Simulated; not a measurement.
## Barriers and T(E) in SiC/AlN/NbN

Aim: where the metal's Fermi level sits in the semiconductor's gap in SiC/AlN/NbN, and what the stack passes. The semiconductor is SiC zinc blende(111), undoped, with its far face capped by hydrogen, and the metal is NbN rock salt(111), with AlN zinc blende(111) between them (whole bilayers). After relaxation the nearest pair at the metal is Nb–Al at 3.14 Å, at a slant. The common net has a side of 3.111 Å, which strains the semiconductor by +0.4 %, the layer between by +0.0 % and the metal by -0.5 %, against typed lattice constants near PBE's. The first steps treat the bulk crystals alone.

Calculated with an electronic-structure code; PBE DFT, plane waves, PAW files, in the first sound run; inputs show where later runs differ.

### Step 1. Set-up

It takes space group R3m (No. 160, trigonal). The conventional cell has a = 3.111 Å, b = 3.111 Å, c = 7.563 Å, α = 90.00°, β = 90.00°, γ = 120.00°. Si has 4 C at 1.89 to 1.90 Å nearest. C has 4 Si at 1.89 to 1.90 Å nearest. Farther neighbours are not listed.

### Step 2. Layer spacing of the electrode, electrode SiC zinc blende(111)

The electrode is held to the junction's net and relaxed along the normal; its spacing is used for the ideal lead layers.

File input.yaml:

```yaml
crystal:
  lattice:
    - [3.111, 0.0, 0.0]
    - [-1.5555, 2.6942050312, 0.0]
    - [0.0, 0.0, 7.5625965003]
  atoms:
    - { symbol: Si, position: [0.0, 0.0, 0.0] }
    - { symbol: C, position: [0.0, 0.0, 0.25] }
    - { symbol: Si, position: [0.3333333333, 0.6666666667, 0.3333333333] }
    - { symbol: C, position: [0.3333333333, 0.6666666667, 0.5833333333] }
    - { symbol: Si, position: [0.6666666667, 0.3333333333, 0.6666666667] }
    - { symbol: C, position: [0.6666666667, 0.3333333333, 0.9166666667] }
kpoints:
  mp_grid: { grid: [12, 12, 4] }
scf:
  occupations: { method: fermi_dirac, width: 0.1 }
  max_iter: 150
hamiltonian:
  xc: pbe
relax:
  f_tol: 0.01
  max_steps: 40
  cell: { fix: [a, b, angles] }
```

The run is started by

```bash
$ dft run input.yaml --threads 4 --pin off --max-ram 16384MiB --backend cpu --events-out ev --progress --plain --runs-dir out
```

Numbers of over 12 decimals in the logs are rounded to 6 here.

The program printed:

```text
Engine: dft, aarch64-unknown-linux-gnu
Pseudopotentials: kind: paw
Pseudopotential: Si, paw, valence charge 4, recommended cutoff 420 eV (normal), Si.paw
Pseudopotential: C, paw, valence charge 4, recommended cutoff 420 eV (normal), C.paw
Functional definition: PBE
  parameter kappa = 0.804
  parameter beta = 0.066725
  exchange = pbe_x(kappa = kappa, mu = beta*pi^2/3)
  correlation = pbe_c(beta = beta)
Crystal: 6 atoms, lattice volume = 63.387 Å³
Basis set: ecut = 420 eV, 1249 PW (Γ), exchange–correlation on 48×48×108 points (8 copies of the dense FFT grid, shifted against one another)
Bands: 18, of which v1, the nominal top of the filled ones, is band 12 counted from 1 (11 counted from 0)
Symmetry: 18 space group operations
Space group: R3m (ITA 160), of the structure as read, at distance tolerance 4.0e-5 Å
k-points: 69 of 576 (time reversal used)
Non-local potential: Si, projectors of the file, l = 0: 2, l = 1: 2, l = 2: 2
Non-local potential: C, projectors of the file, l = 0: 2, l = 1: 2, l = 2: 1
PAW form: soft (Blöchl's): semilocal exchange-correlation on the pseudo side does not see the compensation charge
PAW one-centre angular grid: Si, 110 points (default); XC on 64 Gauss nodes
PAW one-centre angular grid: C, 110 points (default); XC on 64 Gauss nodes
Initial density: superposition of atomic densities (neutral atoms: chi_scale 0, normalization atom), corrected by the library's trained network
Initial wavefunctions: pseudopotential atomic-orbital guess
Functional: x = pbe(κ = 0.804, μ = 0.219515), c = pbe(β = 0.066725)
SCF iter   1: F=—  HF=-2661.475167 eV  |F-HF|=—  |Δ(HF+E_count)|=         —  Δρ=2.43e-3  dr2=4.04e-3  ethr=1.77e-3  ⟨swp⟩=5.8  Hψ=7133  notcnv=0
preconditioner: auto → none  [insulator: Δε(μ)=1.324 eV  Ē_g=11.810 eV  σ=0.100 eV  W_gap=1.00  n_scr=4 (ndim 8)  ℏωp=22.8 eV  f_vac=0.000  D(μ)=0.00/eV (n_scr^D=0)  ε∞_Penn≈4.7]
SCF iter   2: F=—  HF=-2661.475128 eV  |F-HF|=—  |Δ(HF+E_count)|=   3.83e-5  Δρ=5.56e-4  dr2=6.12e-5  ethr=1.68e-5  ⟨swp⟩=2.3  Hψ=2610  notcnv=0  defer=1
SCF iter   3: F=—  HF=-2661.475286 eV  |F-HF|=—  |Δ(HF+E_count)|=   1.58e-4  Δρ=2.59e-4  dr2=1.25e-5  ethr=2.55e-7  ⟨swp⟩=2.8  Hψ=2000  notcnv=0  defer=1
iter 4 did not close the SCF: its close was put off for the readings that it lacked (scf_convergence_deferred on its scf_iter line)
SCF iter   4: F=-2661.475333 eV  HF=-2661.475333 eV  |F-HF|=1.95e-7  |Δ(HF+E_count)|=   4.64e-5  Δρ=1.37e-5  dr2=5.23e-8  ethr=5.22e-8  ⟨swp⟩=2.0  Hψ=1945  notcnv=0  defer=1
iter 5 did not close the SCF: its close was put off for the readings that it lacked (scf_convergence_deferred on its scf_iter line)
SCF iter   5: F=-2661.475333 eV  HF=-2661.475333 eV  |F-HF|=8.66e-10  |Δ(HF+E_count)|=   2.21e-7  Δρ=1.48e-6  dr2=8.81e-10  ethr=2.18e-10  ⟨swp⟩=2.0  Hψ=1976  notcnv=0  defer=1
SCF iter   6: F=-2661.475333 eV  HF=-2661.475333 eV  |F-HF|=2.14e-11  |Δ(HF+E_count)|=   1.01e-9  Δρ=2.16e-7  dr2=1.83e-11  ethr=3.67e-12  ⟨swp⟩=1.5  Hψ=3482  notcnv=0
SCF 1 converged in 6 iterations: F = -2661.475333 eV  dr2 = 1.83e-11
  greatest PAW one-centre occupation: 0.643 electrons in one spin orbital (limit 2), on the C atom at site 5 (counted from 0), in its partial waves of l = 0
relax step   1: F+E_penalty+E_count = -2661.47533294 eV  Δ(F+E_penalty+E_count) = +0.000e0 eV  max|allowed force component| = 6.664e-2 eV/Å  Δτ_max = 0.0000 Å  P = -1.240 GPa  Ω = 63.387 Å³  fix = [a, b, alpha, beta, gamma]  reactions: a -2.560, b -2.560 GPa  (6 SCF iters, dr2 threshold 1.00e-7 eV, accepted)
Crystal: 6 atoms, lattice volume = 63.481 Å³
Initial density: handed on by an earlier stage of this run
Initial wavefunctions: those handed on with the density
iter 1 solved again at ethr=5.28e-7 eV; its pass at ethr=3.10e-3 eV (dr2=1.27e-4 eV) is discarded
SCF iter   1: F=—  HF=-2661.475754 eV  |F-HF|=—  |Δ(HF+E_count)|=         —  Δρ=4.42e-4  dr2=1.36e-4  ethr=5.28e-7  ⟨swp⟩=2.8  Hψ=6956  notcnv=0
preconditioner: auto → none  [insulator: Δε(μ)=1.351 eV  Ē_g=11.807 eV  σ=0.100 eV  W_gap=1.00  n_scr=4 (ndim 8)  ℏωp=22.8 eV  f_vac=0.000  D(μ)=0.00/eV (n_scr^D=0)  ε∞_Penn≈4.7]
SCF iter   2: F=—  HF=-2661.475730 eV  |F-HF|=—  |Δ(HF+E_count)|=   2.43e-5  Δρ=1.08e-4  dr2=5.69e-6  ethr=5.28e-7  ⟨swp⟩=2.1  Hψ=1888  notcnv=0
iter 3 did not close the SCF: its close was put off for the readings that it lacked (scf_convergence_deferred on its scf_iter line)
SCF iter   3: F=-2661.475728 eV  HF=-2661.475728 eV  |F-HF|=1.28e-9  |Δ(HF+E_count)|=   1.47e-6  Δρ=2.98e-5  dr2=2.90e-7  ethr=2.37e-8  ⟨swp⟩=2.5  Hψ=2121  notcnv=0
iter 4 did not close the SCF: its close was put off for the readings that it lacked (scf_convergence_deferred on its scf_iter line)
SCF iter   4: F=-2661.475728 eV  HF=-2661.475728 eV  |F-HF|=5.16e-9  |Δ(HF+E_count)|=   2.15e-8  Δρ=4.97e-6  dr2=6.28e-9  ethr=1.21e-9  ⟨swp⟩=2.0  Hψ=2070  notcnv=0
iter 5 did not close the SCF: its close was put off for the readings that it lacked (scf_convergence_deferred on its scf_iter line)
SCF iter   5: F=-2661.475728 eV  HF=-2661.475728 eV  |F-HF|=1.36e-10  |Δ(HF+E_count)|=   5.60e-9  Δρ=6.05e-7  dr2=1.25e-10  ethr=2.62e-11  ⟨swp⟩=2.8  Hψ=2220  notcnv=0
SCF iter   6: F=-2661.475728 eV  HF=-2661.475728 eV  |F-HF|=3.64e-12  |Δ(HF+E_count)|=  1.59e-10  Δρ=9.69e-8  dr2=2.66e-12  ethr=1.00e-12  ⟨swp⟩=1.0  Hψ=3707  notcnv=0
SCF 2 converged in 6 iterations: F = -2661.475728 eV  dr2 = 2.66e-12
relax step   2: F+E_penalty+E_count = -2661.47572827 eV  Δ(F+E_penalty+E_count) = -3.953e-4 eV  max|allowed force component| = 5.388e-2 eV/Å  Δτ_max = 0.0000 Å  P = -1.555 GPa  Ω = 63.481 Å³  energy of the carried Pulay correction = -1.646e-4 eV  fix = [a, b, alpha, beta, gamma]  reactions: a -2.614, b -2.614 GPa  (6 SCF iters, dr2 threshold 6.00e-7 eV, accepted)
Crystal: 6 atoms, lattice volume = 63.530 Å³
iter 1 solved again at ethr=2.93e-7 eV; its pass at ethr=3.10e-3 eV (dr2=7.03e-5 eV) is discarded
SCF iter   1: F=—  HF=-2661.475906 eV  |F-HF|=—  |Δ(HF+E_count)|=         —  Δρ=3.58e-4  dr2=7.98e-5  ethr=2.93e-7  ⟨swp⟩=2.8  Hψ=6822  notcnv=0
preconditioner: auto → none  [insulator: Δε(μ)=1.348 eV  Ē_g=11.802 eV  σ=0.100 eV  W_gap=1.00  n_scr=4 (ndim 8)  ℏωp=22.8 eV  f_vac=0.000  D(μ)=0.00/eV (n_scr^D=0)  ε∞_Penn≈4.7]
SCF iter   2: F=—  HF=-2661.475900 eV  |F-HF|=—  |Δ(HF+E_count)|=   5.26e-6  Δρ=9.88e-5  dr2=4.32e-6  ethr=2.93e-7  ⟨swp⟩=2.3  Hψ=1939  notcnv=0
iter 3 did not close the SCF: its close was put off for the readings that it lacked (scf_convergence_deferred on its scf_iter line)
SCF iter   3: F=-2661.475899 eV  HF=-2661.475899 eV  |F-HF|=5.88e-9  |Δ(HF+E_count)|=   1.40e-6  Δρ=2.22e-5  dr2=1.46e-7  ethr=1.80e-8  ⟨swp⟩=2.6  Hψ=2039  notcnv=0
iter 4 did not close the SCF: its close was put off for the readings that it lacked (scf_convergence_deferred on its scf_iter line)
SCF iter   4: F=-2661.475899 eV  HF=-2661.475899 eV  |F-HF|=7.33e-10  |Δ(HF+E_count)|=   3.50e-9  Δρ=4.32e-6  dr2=5.66e-9  ethr=6.07e-10  ⟨swp⟩=2.1  Hψ=2056  notcnv=0
iter 5 did not close the SCF: its close was put off for the readings that it lacked (scf_convergence_deferred on its scf_iter line)
SCF iter   5: F=-2661.475899 eV  HF=-2661.475899 eV  |F-HF|=5.73e-11  |Δ(HF+E_count)|=   1.63e-9  Δρ=4.23e-7  dr2=5.84e-11  ethr=2.36e-11  ⟨swp⟩=2.2  Hψ=2083  notcnv=0
SCF iter   6: F=-2661.475899 eV  HF=-2661.475899 eV  |F-HF|=9.09e-13  |Δ(HF+E_count)|=  6.55e-11  Δρ=7.42e-8  dr2=1.46e-12  ethr=1.00e-12  ⟨swp⟩=1.0  Hψ=2777  notcnv=0
SCF 3 converged in 6 iterations: F = -2661.475899 eV  dr2 = 1.46e-12
  greatest PAW one-centre occupation: 0.642 electrons in one spin orbital (limit 2), on the C atom at site 5 (counted from 0), in its partial waves of l = 0
relax step   3: F+E_penalty+E_count = -2661.47589891 eV  Δ(F+E_penalty+E_count) = -1.706e-4 eV  max|allowed force component| = 1.724e-2 eV/Å  Δτ_max = 0.0008 Å  P = -1.724 GPa  Ω = 63.530 Å³  energy of the carried Pulay correction = -2.517e-4 eV  fix = [a, b, alpha, beta, gamma]  reactions: a -2.593, b -2.593 GPa  (6 SCF iters, dr2 threshold 6.00e-7 eV, accepted)
[...]
relax step   4: F+E_penalty+E_count = -2661.47592943 eV  Δ(F+E_penalty+E_count) = -3.053e-5 eV  max|allowed force component| = 1.277e-3 eV/Å  Δτ_max = 0.0004 Å  P = -1.715 GPa  Ω = 63.527 Å³  energy of the carried Pulay correction = -2.459e-4 eV  fix = [a, b, alpha, beta, gamma]  reactions: a -2.564, b -2.564 GPa  (6 SCF iters, dr2 threshold 1.86e-8 eV, accepted)
Initial wavefunctions: pseudopotential atomic-orbital guess (no wavefunctions were taken with the density)
iter 1 solved again at ethr=7.88e-8 eV; its pass at ethr=3.10e-3 eV (dr2=1.89e-5 eV) is discarded
SCF iter   1: F=—  HF=-2661.476164 eV  |F-HF|=—  |Δ(HF+E_count)|=         —  Δρ=1.27e-5  dr2=1.89e-8  ethr=7.88e-8  ⟨swp⟩=3.0  Hψ=10491  notcnv=0
preconditioner: auto → none  [insulator: Δε(μ)=1.347 eV  Ē_g=11.803 eV  σ=0.100 eV  W_gap=1.00  n_scr=4 (ndim 8)  ℏωp=22.8 eV  f_vac=0.000  D(μ)=0.00/eV (n_scr^D=0)  ε∞_Penn≈4.7]
SCF iter   2: F=—  HF=-2661.476189 eV  |F-HF|=—  |Δ(HF+E_count)|=   2.52e-5  Δρ=6.21e-6  dr2=4.18e-9  ethr=7.90e-11  ⟨swp⟩=3.3  Hψ=2659  notcnv=0
SCF iter   3: F=—  HF=-2661.476189 eV  |F-HF|=—  |Δ(HF+E_count)|=   8.19e-9  Δρ=3.04e-6  dr2=8.24e-10  ethr=1.74e-11  ⟨swp⟩=2.0  Hψ=1989  notcnv=0
iter 4 did not close the SCF: its close was put off for the readings that it lacked (scf_convergence_deferred on its scf_iter line)
SCF iter   4: F=-2661.476189 eV  HF=-2661.476189 eV  |F-HF|=1.82e-12  |Δ(HF+E_count)|=   2.86e-9  Δρ=1.47e-7  dr2=8.03e-12  ethr=3.43e-12  ⟨swp⟩=2.0  Hψ=2043  notcnv=0
iter 5 did not close the SCF: its close was put off for the readings that it lacked (scf_convergence_deferred on its scf_iter line)
SCF iter   5: F=-2661.476189 eV  HF=-2661.476189 eV  |F-HF|=4.55e-13  |Δ(HF+E_count)|=  9.09e-13  Δρ=6.00e-8  dr2=1.29e-12  ethr=1.00e-12  ⟨swp⟩=1.0  Hψ=1242  notcnv=0
iter 6 did not close the SCF: its close was put off for the readings that it lacked (scf_convergence_deferred on its scf_iter line)
SCF iter   6: F=-2661.476189 eV  HF=-2661.476189 eV  |F-HF|=0.00e0  |Δ(HF+E_count)|=  4.55e-13  Δρ=2.34e-8  dr2=1.49e-13  ethr=1.00e-12  ⟨swp⟩=1.0  Hψ=1242  notcnv=0
iter 7 did not close the SCF: its close was put off for the readings that it lacked (scf_convergence_deferred on its scf_iter line)
SCF iter   7: F=-2661.476189 eV  HF=-2661.476189 eV  |F-HF|=1.36e-12  |Δ(HF+E_count)|=  4.55e-13  Δρ=7.42e-9  dr2=1.97e-14  ethr=1.00e-12  ⟨swp⟩=1.0  Hψ=1242  notcnv=0
SCF iter   8: F=-2661.476189 eV  HF=-2661.476189 eV  |F-HF|=1.36e-12  |Δ(HF+E_count)|=  4.55e-13  Δρ=2.62e-9  dr2=1.72e-15  ethr=1.00e-12  ⟨swp⟩=1.2  Hψ=2775  notcnv=0
SCF 5 converged in 8 iterations: F = -2661.476189 eV  dr2 = 1.72e-15
relax step   5: F+E_penalty+E_count = -2661.47618927 eV  Δ(F+E_penalty+E_count) = -2.598e-4 eV  max|allowed force component| = 1.270e-3 eV/Å  Δτ_max = 0.0000 Å  P = -1.708 GPa  Ω = 63.527 Å³  fix = [a, b, alpha, beta, gamma]  reactions: a -2.560, b -2.560 GPa  stress off target by 4.16e-3 GPa on what of the cell is left free  SCF on the basis re-selected at this cell (its energy is not comparable with the rows above)  (8 SCF iters)
basis re-selected at this cell: Δ(F+E_penalty+E_count) = -2.598e-4 eV, ΔP = +0.007 GPa vs the last step (what re-selecting the basis moved, of the pressure what is left beyond the Pulay correction that the steps carried, after the strain that the cell walked since its last selection, with what the two solves' SCF thresholds leave and, on support functions, any second-order correction that the steps lacked; it is no m [...]
SCF converged after 8 iterations
Free energy (F): -2661.476189 eV
Harris-Foulkes:  -2661.476189 eV  (|F-HF|=1.36e-12)
Internal energy: -2661.476136 eV  (E = F + TS)
E sigma→0 (E₀):  -2661.476163 eV
Entropy (-TS):   -0.000053 eV (-0.009 meV/atom)
Fermi energy:    9.974656 eV
--- Per-component energies (eV) ---
  E_band       = 80.592370
  E_kinetic    = 403.441927
  E_local      = -317.447774  (includes V_loc(G=0)·N_el)
  E_nonlocal   = 154.698029
  E_hartree    = 96.854056
  E_xc         = -315.276818
  E_vxc        = -326.503811  (∫ρ·V_xc dr)
  E_paw        = -1835.949163  (= ΣΔE_a)
  E_vpaw       = -27.304148  (= ΣTr[D̂ρ^β])
  E_aug_tail   = 0.000035  (compensation charges beyond the density's cutoff)
  E_ewald      = -847.796427
  E_smearing   = -0.000053  (= −TS)
  E_closure    = 0.000000  (closes the sum)
  Σ components = -2661.476189   (vs F -2661.476189, Δ=0.00e0)
--- Forces (eV/Å), atoms counted from 1 ---
  atom   1  Si    -0.00000000     0.00000000    -0.00126990
  atom   2  C      0.00000000    -0.00000000     0.00126996
  atom   3  Si     0.00000000     0.00000000    -0.00126990
  atom   4  C     -0.00000000    -0.00000000     0.00126996
  atom   5  Si     0.00000000     0.00000000    -0.00126990
  atom   6  C      0.00000000    -0.00000000     0.00126996
  max |Σ_I F_I| component: 1.96e-7 eV/Å
--- Stress (GPa, compression-positive) ---
       -2.560182      -0.000000       0.000000
       -0.000000      -2.560182       0.000000
        0.000000       0.000000      -0.004164
  P = ⅓ Tr σ = -1.7082 GPa (-17.082 kbar)
--- Relaxed structure (4 steps of the walk, 4 accepted, 1 SCFs on fresh bases) ---
  F+E_penalty+E_count = -2661.47618927 eV   max|allowed force component| = 1.270e-3 eV/Å   (the final SCF, on the basis selected at the relaxed cell)
  cell:  # Å, volume = 63.5266 Å³
    - [3.111000, 0, 0]
    - [-1.555500, 2.694205, 0]
    - [0, 0, 7.579233]
  atoms:
    - { symbol: Si, position: [0, 0, -0.000159418] }
    - { symbol: C, position: [0, 0, 0.250159] }
    - { symbol: Si, position: [0.333333, 0.666667, 0.333174] }
    - { symbol: C, position: [0.333333, 0.666667, 0.583493] }
    - { symbol: Si, position: [0.666667, 0.333333, 0.666507] }
    - { symbol: C, position: [0.666667, 0.333333, 0.916826] }
```

Elapsed: 7.4 s, on 4 threads of Arm Neoverse V2, shared host; peak memory 0.42 GiB; 28 s of CPU time.

Relaxation path:

```csv
step,energy less that of the first step (eV),largest force component (eV/Å),pressure (GPa),volume (Å³)
1,0.0000,0.0666,-1.24,63.39
2,-0.0004,0.0539,-1.56,63.48
3,-0.0006,0.0172,-1.72,63.53
4,-0.0006,0.0013,-1.71,63.53
5*,-0.0009,0.0013,-1.71,63.53
```

Relaxation steps marked * repeat the geometry before them on a plane-wave basis chosen anew for their cell, so energy and pressure can jump there.

Forces are held to the 18 operations that the run works with; a distortion that breaks them can't arise in this run.

| conventional cell, symmetrised | before | after | change |
| --- | --- | --- | --- |
| a (Å) | 3.111 | 3.111 | +0.0 % |
| b (Å) | 3.111 | 3.111 | +0.0 % |
| c (Å) | 7.563 | 7.579 | +0.2 % |
| volume (Å³/atom) | 10.56 | 10.59 | +0.2 % |

Final coordinates:

```xyz
6
Lattice="3.1110 0.0000 0.0000 -1.5555 2.6942 0.0000 0.0000 0.0000 7.5792" Properties=species:S:1:pos:R:3 pbc="T T T"
Si    0.0000    0.0000   -0.0012
C     0.0000    0.0000    1.8960
Si    0.0000    1.7961    2.5252
C     0.0000    1.7961    4.4224
Si    1.5555    0.8981    5.0516
C     1.5555    0.8981    6.9488
```

Numbers from this step:

- free energy: -2661.4762 eV
- Fermi energy: 9.975 eV
- pressure: -1.708 GPa

(Part 1 of 6 ends here.)

[Logs are printed without paths, hosts, clocks, repeated set-up lines and the standing remarks that a program may print on its own settings, such as how far it seeks lower states.]

[Hosts, paths, dates, database ids (printed as entryN), source tags and the programs' standing remarks are cut or masked in the printed files.]
